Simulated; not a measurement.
**From contact to tunnelling in a linear Ba chain**

Wanted: the passage from contact to tunnelling in a linear Ba chain.

Method: DFT PBE, plane waves, PAW; relaxation of a chain's period, in the first sound run; inputs show where later runs differ.

## (1) Set-up

The cell holds 1 atom: 1 Ba. Cell: a = 12.000 Å, b = 12.000 Å, c = 3.999 Å, α = 90.0°, β = 90.0°, γ = 90.0°. Vacuum lies along a and b. The structure's axis is c.

## (2) The relaxed wire

Band widths follow the bond lengths, so the chain is relaxed first. The atoms and the third cell vector are free; the box across stays fixed as vacuum. Moments are seeded so that a magnetic state can form if it lies lower. A Fermi-Dirac smearing is set since the result may be a metal. The pressure printed is a third of the stress's trace over the whole box, vacuum included; only the stress along the axis is relaxed.

input.yaml

```yaml
crystal:
  lattice:
    - [12.0, 0.0, 0.0]
    - [0.0, 12.0, 0.0]
    - [0.0, 0.0, 3.999]
  atoms:
    - { symbol: Ba, position: [0.5, 0.5, 0.0], spin: 0.5 }
magnetization:
  spin_polarized: true
kpoints:
  mp_grid: { grid: [1, 1, 21] }
scf:
  occupations: { method: fermi_dirac, width: 0.05 }
hamiltonian:
  xc: pbe
relax:
  cell: { fix: [a, b, alpha, beta, gamma] }
  max_steps: 60
```

Launch:

```sh
> dft run input.yaml --threads 8 --pin off --max-ram 16384MiB --backend cpu --events-out ev --progress --plain --runs-dir out
```

Numbers of over 12 decimals in the logs are rounded to 6 here.

Output:

```text
Engine: dft, aarch64-unknown-linux-gnu
Pseudopotentials: kind: paw
Pseudopotential: Ba, paw, valence charge 10, recommended cutoff 420 eV (normal), Ba.paw
Functional definition: PBE
  parameter kappa = 0.804
  parameter beta = 0.066725
  exchange = pbe_x(kappa = kappa, mu = beta*pi^2/3)
  correlation = pbe_c(beta = beta)
Crystal: 1 atoms, lattice volume = 575.856 Å³
Basis set: ecut = 420 eV, 11237 PW (Γ), exchange–correlation on 162×162×54 points (8 copies of the dense FFT grid, shifted against one another)
Bands: 10, of which v1, the nominal top of the filled ones, is band 5 counted from 1 (4 counted from 0)
Symmetry: 16 space group operations
Space group: P4/mmm (ITA 123), of the structure as read, at distance tolerance 8.3e-5 Å
Magnetic group: BNS 123.339 (UNI 999), of the structure as read, at distance tolerance 8.3e-5 Å
k-points: 11 of 21
Non-local potential: Ba, projectors of the file, l = 0: 3, l = 1: 2, l = 2: 2, l = 3: 2
PAW form: soft (Blöchl's): semilocal exchange-correlation on the pseudo side does not see the compensation charge
PAW one-centre angular grid: Ba, 194 points (default); XC on 64 Gauss nodes
Initial density: superposition of atomic densities (neutral atoms: chi_scale 0, normalization atom)
Starting moments: Σ|m| = 0.5 μB on 1 of 1 site
Initial wavefunctions: pseudopotential atomic-orbital guess
Functional: x = pbe(κ = 0.804, μ = 0.219515), c = pbe(β = 0.066725)
SCF iter   1: F=—  HF=-5948.264687 eV  |F-HF|=—  |Δ(HF+E_count)|=         —  Δρ=4.07e-3 (↑3.90e-3 ↓4.07e-3)  dr2=1.15e0  dr2_m=2.63e-2  M=0.317 μB ∫|m|=0.317 μB  β_m=0.30  ethr=3.10e-3  ⟨swp⟩=10.3  Hψ=2274  notcnv=0
preconditioner: auto → LDOS  [metal: Δε(μ)=0.051 eV  Ē_g=1.634 eV  σ=0.050 eV  W_gap=0.24  n_scr=20 (ndim 8)  ℏωp=2.2 eV  f_vac=0.648  D(μ)=4.32/eV (n_scr^D=12)]
spin=Collinear: LDOS preconditioning applied to the charge; magnetization (m = ρ↑ − ρ↓) channel mixes plain (no charge-response kernel on spin).
SCF iter   2: F=—  HF=-5948.174931 eV  |F-HF|=—  |Δ(HF+E_count)|=   8.98e-2  Δρ=3.04e-3 (↑3.04e-3 ↓3.02e-3)  dr2=7.32e-1  dr2_m=1.32e-2  M=0.352 μB ∫|m|=0.352 μB  β_m=0.30  ethr=3.10e-3  ⟨swp⟩=1.4  Hψ=406  notcnv=0
SCF iter   3: F=—  HF=-5948.023292 eV  |F-HF|=—  |Δ(HF+E_count)|=   1.52e-1  Δρ=1.52e-3 (↑1.52e-3 ↓1.47e-3)  dr2=2.63e-2  dr2_m=7.05e-3  M=0.426 μB ∫|m|=0.426 μB  β_m=0.30  ethr=3.10e-3  ⟨swp⟩=3.9  Hψ=474  notcnv=0
SCF iter   4: F=—  HF=-5948.036377 eV  |F-HF|=—  |Δ(HF+E_count)|=   1.31e-2  Δρ=1.13e-3 (↑1.13e-3 ↓9.59e-4)  dr2=1.51e-2  dr2_m=3.90e-3  M=0.489 μB ∫|m|=0.489 μB  β_m=1.00  ethr=2.63e-4  ⟨swp⟩=2.5  Hψ=385  notcnv=0
SCF iter   5: F=—  HF=-5948.062544 eV  |F-HF|=—  |Δ(HF+E_count)|=   2.62e-2  Δρ=6.46e-4 (↑6.46e-4 ↓5.56e-4)  dr2=1.51e-3  dr2_m=1.62e-3  M=0.682 μB ∫|m|=0.683 μB  β_m=1.00  ethr=1.51e-4  ⟨swp⟩=3.1  Hψ=439  notcnv=0
SCF iter   6: F=—  HF=-5948.077636 eV  |F-HF|=—  |Δ(HF+E_count)|=   1.51e-2  Δρ=3.33e-4 (↑3.33e-4 ↓3.27e-4)  dr2=4.02e-4  dr2_m=5.00e-4  M=0.785 μB ∫|m|=0.788 μB  β_m=1.00  ethr=1.51e-5  ⟨swp⟩=2.1  Hψ=433  notcnv=0
SCF iter   7: F=—  HF=-5948.082028 eV  |F-HF|=—  |Δ(HF+E_count)|=   4.39e-3  Δρ=1.45e-4 (↑1.45e-4 ↓1.36e-4)  dr2=9.69e-5  dr2_m=8.27e-5  M=0.830 μB ∫|m|=0.834 μB  β_m=1.00  ethr=4.02e-6  ⟨swp⟩=2.7  Hψ=432  notcnv=0
SCF iter   8: F=—  HF=-5948.082870 eV  |F-HF|=—  |Δ(HF+E_count)|=   8.42e-4  Δρ=7.16e-5 (↑3.88e-5 ↓7.16e-5)  dr2=9.64e-5  dr2_m=1.20e-5  M=0.849 μB ∫|m|=0.853 μB  β_m=0.30  ethr=9.69e-7  ⟨swp⟩=2.4  Hψ=377  notcnv=0
Mixer restart at iter 8: flushing history
spin-set hold released at iteration 8 (site moments contracting): the magnetisation degrees of freedom join the quasi-Newton model from the next iteration; the mixer history was flushed
SCF iter   9: F=—  HF=-5948.082961 eV  |F-HF|=—  |Δ(HF+E_count)|=   9.12e-5  Δρ=5.92e-5 (↑3.26e-5 ↓5.92e-5)  dr2=5.86e-5  dr2_m=8.69e-6  M=0.852 μB ∫|m|=0.855 μB  β_m=0.65  ethr=9.64e-7  ⟨swp⟩=1.3  Hψ=227  notcnv=0
SCF iter  10: F=—  HF=-5948.083095 eV  |F-HF|=—  |Δ(HF+E_count)|=   1.34e-4  Δρ=1.51e-5 (↑1.34e-5 ↓1.51e-5)  dr2=6.63e-7  dr2_m=9.86e-7  M=0.862 μB ∫|m|=0.866 μB  β_m=0.82  ethr=5.86e-7  ⟨swp⟩=3.0  Hψ=329  notcnv=0
SCF iter  11: F=—  HF=-5948.083106 eV  |F-HF|=—  |Δ(HF+E_count)|=   1.12e-5  Δρ=4.56e-6 (↑4.56e-6 ↓4.26e-6)  dr2=5.11e-8  dr2_m=9.44e-8  M=0.865 μB ∫|m|=0.869 μB  β_m=0.91  ethr=1.00e-9  ⟨swp⟩=3.1  Hψ=873  notcnv=0
SCF iter  12: F=—  HF=-5948.083107 eV  |F-HF|=—  |Δ(HF+E_count)|=   9.99e-7  Δρ=1.73e-6 (↑1.73e-6 ↓1.37e-6)  dr2=3.29e-8  dr2_m=1.00e-8  M=0.866 μB ∫|m|=0.869 μB  β_m=0.96  ethr=5.11e-10  ⟨swp⟩=4.8  Hψ=657  notcnv=0
SCF iter  13: F=—  HF=-5948.083107 eV  |F-HF|=—  |Δ(HF+E_count)|=   1.16e-7  Δρ=4.31e-7 (↑3.89e-7 ↓4.31e-7)  dr2=2.01e-9  dr2_m=6.12e-10  M=0.866 μB ∫|m|=0.870 μB  β_m=0.91  ethr=3.29e-10  ⟨swp⟩=4.0  Hψ=585  notcnv=0
SCF iter  14: F=-5948.083107 eV  HF=-5948.083107 eV  |F-HF|=5.37e-10  |Δ(HF+E_count)|=   6.50e-9  Δρ=1.42e-7 (↑8.66e-8 ↓1.42e-7)  dr2=1.61e-10  dr2_m=5.67e-11  M=0.866 μB ∫|m|=0.870 μB  ethr=2.01e-11  ⟨swp⟩=3.3  Hψ=541  notcnv=0
SCF 1 converged in 14 iterations: F = -5948.083107 eV  dr2 = 1.61e-10
  greatest PAW one-centre occupation: 0.959 electrons in one spin orbital (limit 2), on the Ba atom at site 0 (counted from 0), in its partial waves of l = 0
relax step   1: F+E_penalty+E_count = -5948.08310683 eV  Δ(F+E_penalty+E_count) = +0.000e0 eV  max|allowed force component| = 0.000e0 eV/Å  Δτ_max = 0.0000 Å  P = +0.019 GPa  Ω = 575.856 Å³  fix = [a, b, alpha, beta, gamma]  reactions: a -0.009, b -0.009 GPa  (14 SCF iters, dr2 threshold 1.00e-7 eV, accepted)
Crystal: 1 atoms, lattice volume = 577.079 Å³
Initial density: handed on by an earlier stage of this run
Starting moments: Σ|m| = 0.5 μB on 1 of 1 site; this step starts from the density that it was given
Initial wavefunctions: those handed on with the density
iter 1 solved again at ethr=1.74e-7 eV; its pass at ethr=3.10e-3 eV (dr2=1.74e-5 eV) is discarded
SCF iter   1: F=—  HF=-5948.083598 eV  |F-HF|=—  |Δ(HF+E_count)|=         —  Δρ=2.71e-5 (↑2.71e-5 ↓1.31e-5)  dr2=2.44e-5  dr2_m=1.08e-6  M=0.862 μB ∫|m|=0.865 μB  β_m=0.30  ethr=1.74e-7  ⟨swp⟩=3.5  Hψ=2279  notcnv=0
preconditioner: auto → LDOS  [metal: Δε(μ)=0.059 eV  Ē_g=1.603 eV  σ=0.050 eV  W_gap=0.27  n_scr=20 (ndim 8)  ℏωp=2.2 eV  f_vac=0.684  D(μ)=1.98/eV (n_scr^D=8)]
spin=Collinear: LDOS preconditioning applied to the charge; magnetization (m = ρ↑ − ρ↓) channel mixes plain (no charge-response kernel on spin).
[...]
SCF iter   4: F=—  HF=-5948.086775 eV  |F-HF|=—  |Δ(HF+E_count)|=   5.61e-5  Δρ=8.28e-6 (↑5.74e-6 ↓8.28e-6)  dr2=1.74e-6  dr2_m=1.81e-7  M=0.782 μB ∫|m|=0.788 μB  β_m=0.90  ethr=2.86e-7  ⟨swp⟩=2.6  Hψ=357  notcnv=0
SCF iter   5: F=—  HF=-5948.086829 eV  |F-HF|=—  |Δ(HF+E_count)|=   5.43e-5  Δρ=2.90e-6 (↑2.62e-6 ↓2.90e-6)  dr2=1.64e-7  dr2_m=2.80e-8  M=0.782 μB ∫|m|=0.787 μB  β_m=0.95  ethr=1.74e-8  ⟨swp⟩=2.9  Hψ=346  notcnv=0
iter 6 did not close the SCF: its close was put off for a magnetic moment that had not settled (scf_convergence_deferred on its scf_iter line)
SCF iter   6: F=-5948.086830 eV  HF=-5948.086830 eV  |F-HF|=3.22e-8  |Δ(HF+E_count)|=   5.17e-7  Δρ=1.09e-6 (↑7.72e-7 ↓1.09e-6)  dr2=1.05e-8  dr2_m=4.14e-9  M=0.782 μB ∫|m|=0.787 μB  β_m=0.97  ethr=1.19e-10  ⟨swp⟩=3.7  Hψ=871  notcnv=0
iter 7 did not close the SCF: its close was put off for a magnetic moment that had not settled (scf_convergence_deferred on its scf_iter line)
SCF iter   7: F=-5948.086830 eV  HF=-5948.086830 eV  |F-HF|=4.08e-9  |Δ(HF+E_count)|=   6.41e-8  Δρ=4.02e-7 (↑4.02e-7 ↓3.03e-7)  dr2=7.89e-10  dr2_m=5.90e-10  M=0.782 μB ∫|m|=0.787 μB  β_m=0.99  ethr=1.05e-10  ⟨swp⟩=2.6  Hψ=823  notcnv=0
iter 8 did not close the SCF: its close was put off for a magnetic moment that had not settled (scf_convergence_deferred on its scf_iter line)
SCF iter   8: F=-5948.086830 eV  HF=-5948.086830 eV  |F-HF|=5.78e-10  |Δ(HF+E_count)|=   8.23e-9  Δρ=1.75e-7 (↑1.26e-7 ↓1.75e-7)  dr2=2.09e-10  dr2_m=1.09e-10  M=0.782 μB ∫|m|=0.787 μB  β_m=0.99  ethr=7.89e-12  ⟨swp⟩=2.0  Hψ=763  notcnv=0
SCF iter   9: F=-5948.086830 eV  HF=-5948.086830 eV  |F-HF|=2.82e-11  |Δ(HF+E_count)|=   1.63e-9  Δρ=4.39e-8 (↑3.72e-8 ↓4.39e-8)  dr2=7.94e-12  dr2_m=8.22e-12  M=0.782 μB ∫|m|=0.787 μB  ethr=2.09e-12  ⟨swp⟩=1.4  Hψ=697  notcnv=0
SCF 3 converged in 9 iterations: F = -5948.086830 eV  dr2 = 7.94e-12
relax step   3: F+E_penalty+E_count = -5948.08682965 eV  Δ(F+E_penalty+E_count) = -3.175e-3 eV  max|allowed force component| = 0.000e0 eV/Å  Δτ_max = 0.0000 Å  P = -0.008 GPa  Ω = 592.272 Å³  energy of the carried Pulay correction = -1.042e-5 eV  fix = [a, b, alpha, beta, gamma]  reactions: a -0.009, b -0.009 GPa  (9 SCF iters, dr2 threshold 1.19e-8 eV, accepted)
Basis set: ecut = 420 eV, 11557 PW (Γ), exchange–correlation on 162×162×60 points (8 copies of the dense FFT grid, shifted against one another)
Initial wavefunctions: pseudopotential atomic-orbital guess (no wavefunctions were taken with the density)
iter 1 solved again at ethr=1.16e-5 eV; its pass at ethr=3.10e-3 eV (dr2=1.16e-3 eV) is discarded
SCF iter   1: F=—  HF=-5948.086781 eV  |F-HF|=—  |Δ(HF+E_count)|=         —  Δρ=2.03e-6 (↑1.36e-6 ↓2.03e-6)  dr2=3.19e-8  dr2_m=4.05e-9  M=0.782 μB ∫|m|=0.787 μB  β_m=0.30  ethr=1.16e-5  ⟨swp⟩=2.4  Hψ=2788  notcnv=0
eigensolver tolerance schedule: the retry pair's looser diagonalisation over-reported the residual by 36373.86 of it (diagonalisation noise at an unbounded share of the residual, at the tolerance the schedule requests for it); recorded, not acted on — ethr = c·dr2/N_el stays at c = 1.0e-1
preconditioner: auto → Resta (q_TF=auto, 1.382 Å⁻¹)  ε∞=3.0  [insulator: Δε(μ)=0.147 eV  Ē_g=1.538 eV  σ=0.050 eV  W_gap=0.50  n_scr=20 (ndim 8)  ℏωp=2.2 eV  f_vac=0.682  D(μ)=1.87/eV (n_scr^D=8)  ε∞_Penn≈3.0  vacuum switching on, ρ_ref=1.7e-4 e/Å³]
spin=Collinear: Resta preconditioning applied to the charge; magnetization (m = ρ↑ − ρ↓) channel mixes plain (no charge-response kernel on spin).
SCF iter   2: F=—  HF=-5948.086839 eV  |F-HF|=—  |Δ(HF+E_count)|=   5.80e-5  Δρ=7.80e-7 (↑7.69e-7 ↓7.80e-7)  dr2=4.39e-9  dr2_m=3.28e-10  M=0.782 μB ∫|m|=0.788 μB  β_m=0.27  ethr=3.19e-10  ⟨swp⟩=4.0  Hψ=529  notcnv=0
SCF iter   3: F=—  HF=-5948.086840 eV  |F-HF|=—  |Δ(HF+E_count)|=   1.38e-6  Δρ=6.16e-7 (↑6.14e-7 ↓6.16e-7)  dr2=2.41e-9  dr2_m=2.11e-10  M=0.782 μB ∫|m|=0.788 μB  β_m=0.63  ethr=4.39e-11  ⟨swp⟩=2.5  Hψ=275  notcnv=0
SCF iter   4: F=—  HF=-5948.086841 eV  |F-HF|=—  |Δ(HF+E_count)|=   1.30e-6  Δρ=7.30e-8 (↑6.08e-8 ↓7.30e-8)  dr2=1.29e-10  dr2_m=1.71e-12  M=0.782 μB ∫|m|=0.788 μB  β_m=0.82  ethr=2.41e-11  ⟨swp⟩=3.0  Hψ=379  notcnv=0
SCF iter   5: F=—  HF=-5948.086841 eV  |F-HF|=—  |Δ(HF+E_count)|=   1.37e-8  Δρ=4.66e-8 (↑2.77e-8 ↓4.66e-8)  dr2=2.59e-11  dr2_m=2.55e-12  M=0.782 μB ∫|m|=0.788 μB  β_m=0.78  ethr=1.29e-12  ⟨swp⟩=4.1  Hψ=377  notcnv=0
SCF iter   6: F=—  HF=-5948.086841 eV  |F-HF|=—  |Δ(HF+E_count)|=  8.15e-10  Δρ=3.85e-8 (↑1.91e-8 ↓3.85e-8)  dr2=1.52e-11  dr2_m=1.79e-12  M=0.782 μB ∫|m|=0.788 μB  β_m=0.89  ethr=1.00e-12  ⟨swp⟩=5.9  Hψ=775  notcnv=0
SCF iter   7: F=-5948.086841 eV  HF=-5948.086841 eV  |F-HF|=3.37e-11  |Δ(HF+E_count)|=  4.21e-10  Δρ=2.41e-8 (↑1.16e-8 ↓2.41e-8)  dr2=5.53e-12  dr2_m=7.99e-13  M=0.782 μB ∫|m|=0.788 μB  ethr=1.00e-12  ⟨swp⟩=5.7  Hψ=742  notcnv=0
SCF 4 converged in 7 iterations: F = -5948.086841 eV  dr2 = 5.53e-12
relax step   4: F+E_penalty+E_count = -5948.08684140 eV  Δ(F+E_penalty+E_count) = -1.175e-5 eV  max|allowed force component| = 0.000e0 eV/Å  Δτ_max = 0.0000 Å  P = -0.008 GPa  Ω = 592.272 Å³  fix = [a, b, alpha, beta, gamma]  reactions: a -0.009, b -0.009 GPa  stress off target by 5.17e-3 GPa on what of the cell is left free  SCF on the basis re-selected at this cell (its energy is not comparable with the rows above)  (7 SCF iters)
basis re-selected at this cell: Δ(F+E_penalty+E_count) = -1.175e-5 eV, ΔP = +0.000 GPa vs the last step (what re-selecting the basis moved, of the pressure what is left beyond the Pulay correction that the steps carried, after the strain that the cell walked since its last selection, with what the two solves' SCF thresholds leave and, on support functions, any second-order correction that the steps lacked; it is no measure of the basis error at this ecutwfc). The dense FFT grid was sized anew with the basis: this SCF ran on 81×81×30 points, the steps before it on 81×81×27, so part of this shift can come from that change (see relax.cell in the input reference). [rest of the remark cut]
SCF converged after 7 iterations
Magnetization: 0.7822 μB (5.3911 up, 4.6089 down)
Absolute magnetization: 0.7891 μB (∫|ρ↑−ρ↓|, with the PAW one-centre terms)
Spin contamination: 0.0057 ħ² per cell (⟨S²⟩ above its minimum at these occupations)
Per-site moments (μB) at R_I (Å): [(0.345629, 1.696611)]
Free energy (F): -5948.086841 eV
Harris-Foulkes:  -5948.086841 eV  (|F-HF|=3.37e-11)
Internal energy: -5948.070488 eV  (E = F + TS)
E sigma→0 (E₀):  -5948.078665 eV
Entropy (-TS):   -0.016354 eV (-16.354 meV/atom)
Fermi energy:    -1.300906 eV
--- Per-component energies (eV) ---
  E_band       = -165.283090
  E_kinetic    = 165.377987
  E_local      = -1089.937325  (includes V_loc(G=0)·N_el)
  E_nonlocal   = 57.166256
  E_hartree    = 434.745277
  E_xc         = -165.058942
  E_vxc        = -131.615484  (∫ρ·V_xc dr)
  E_paw        = -5225.829392  (= ΣΔE_a)
  E_vpaw       = -35.765105  (= ΣTr[D̂ρ^β])
  E_aug_tail   = -0.000002  (compensation charges beyond the density's cutoff)
  E_ewald      = -124.534347
  E_smearing   = -0.016354  (= −TS)
  E_closure    = -0.000000  (closes the sum)
  Σ components = -5948.086841   (vs F -5948.086841, Δ=0.00e0)
--- Forces (eV/Å), atoms counted from 1 ---
  atom   1  Ba     0.00000000    -0.00000000     0.00000000
  max |Σ_I F_I| component: 3.16e-30 eV/Å
--- Stress (GPa, compression-positive) ---
       -0.008698       0.000000       0.000000
        0.000000      -0.008698       0.000000
        0.000000       0.000000      -0.005173
  P = ⅓ Tr σ = -0.0075 GPa (-0.075 kbar)
--- Relaxed structure (3 steps of the walk, 3 accepted, 1 SCFs on fresh bases) ---
  F+E_penalty+E_count = -5948.08684140 eV   max|allowed force component| = 0.000e0 eV/Å   (the final SCF, on the basis selected at the relaxed cell)
  cell:  # Å, volume = 592.2716 Å³
    - [12.0, 0.0, 0.0]
    - [0.0, 12.0, 0.0]
    - [0.0, 0.0, 4.112997]
  atoms:
    - { symbol: Ba, position: [0.5, 0.5, 0.0] }
```

Elapsed: 7.2 s, on 8 threads of Arm Neoverse V2, shared host; peak memory 0.9 GiB; 52 s of CPU time.

Relaxation path:

```
step  energy less that of the first step (eV)  largest force component (eV/Å)  pressure (GPa)  volume (Å³)
   1                                   0.0000                          0.0000            0.02       575.86
   2                                  -0.0005                          0.0000            0.02       577.08
   3                                  -0.0037                          0.0000           -0.01       592.27
  4*                                  -0.0037                          0.0000           -0.01       592.27
```

Relaxation steps marked * repeat the geometry before them on a plane-wave basis chosen anew for their cell, so energy and pressure can jump there.

```
cell as run  before  after  change
      c (Å)   3.999  4.113  +2.9 %
```

The relaxed structure:

```xyz
1
Lattice="12.0000 0.0000 0.0000 0.0000 12.0000 0.0000 0.0000 0.0000 4.1130" Properties=species:S:1:pos:R:3
Ba    6.0000    6.0000    0.0000
```

This step gave:

```yaml
energy_at_zero_smearing: -5948.0787 eV
total_moment: 0.7822 μB
absolute_moment: 0.7891 μB
cell_length_along_the_wire: 4.113 Å
```

Site moment by atom:

```
atom  site moment (μB)
 Ba1             0.346
```

The cell's length comes to 4.113 Å with an absolute moment of 0.79 μB a cell.

[end of part 1 of 5]

[Logs are printed without paths, hosts, clocks, repeated set-up lines and the standing remarks that a program may print on its own settings, such as how far it seeks lower states.]

[Hosts, paths, dates, database ids (printed as entryN), source tags and the programs' standing remarks are cut or masked in the printed files.]
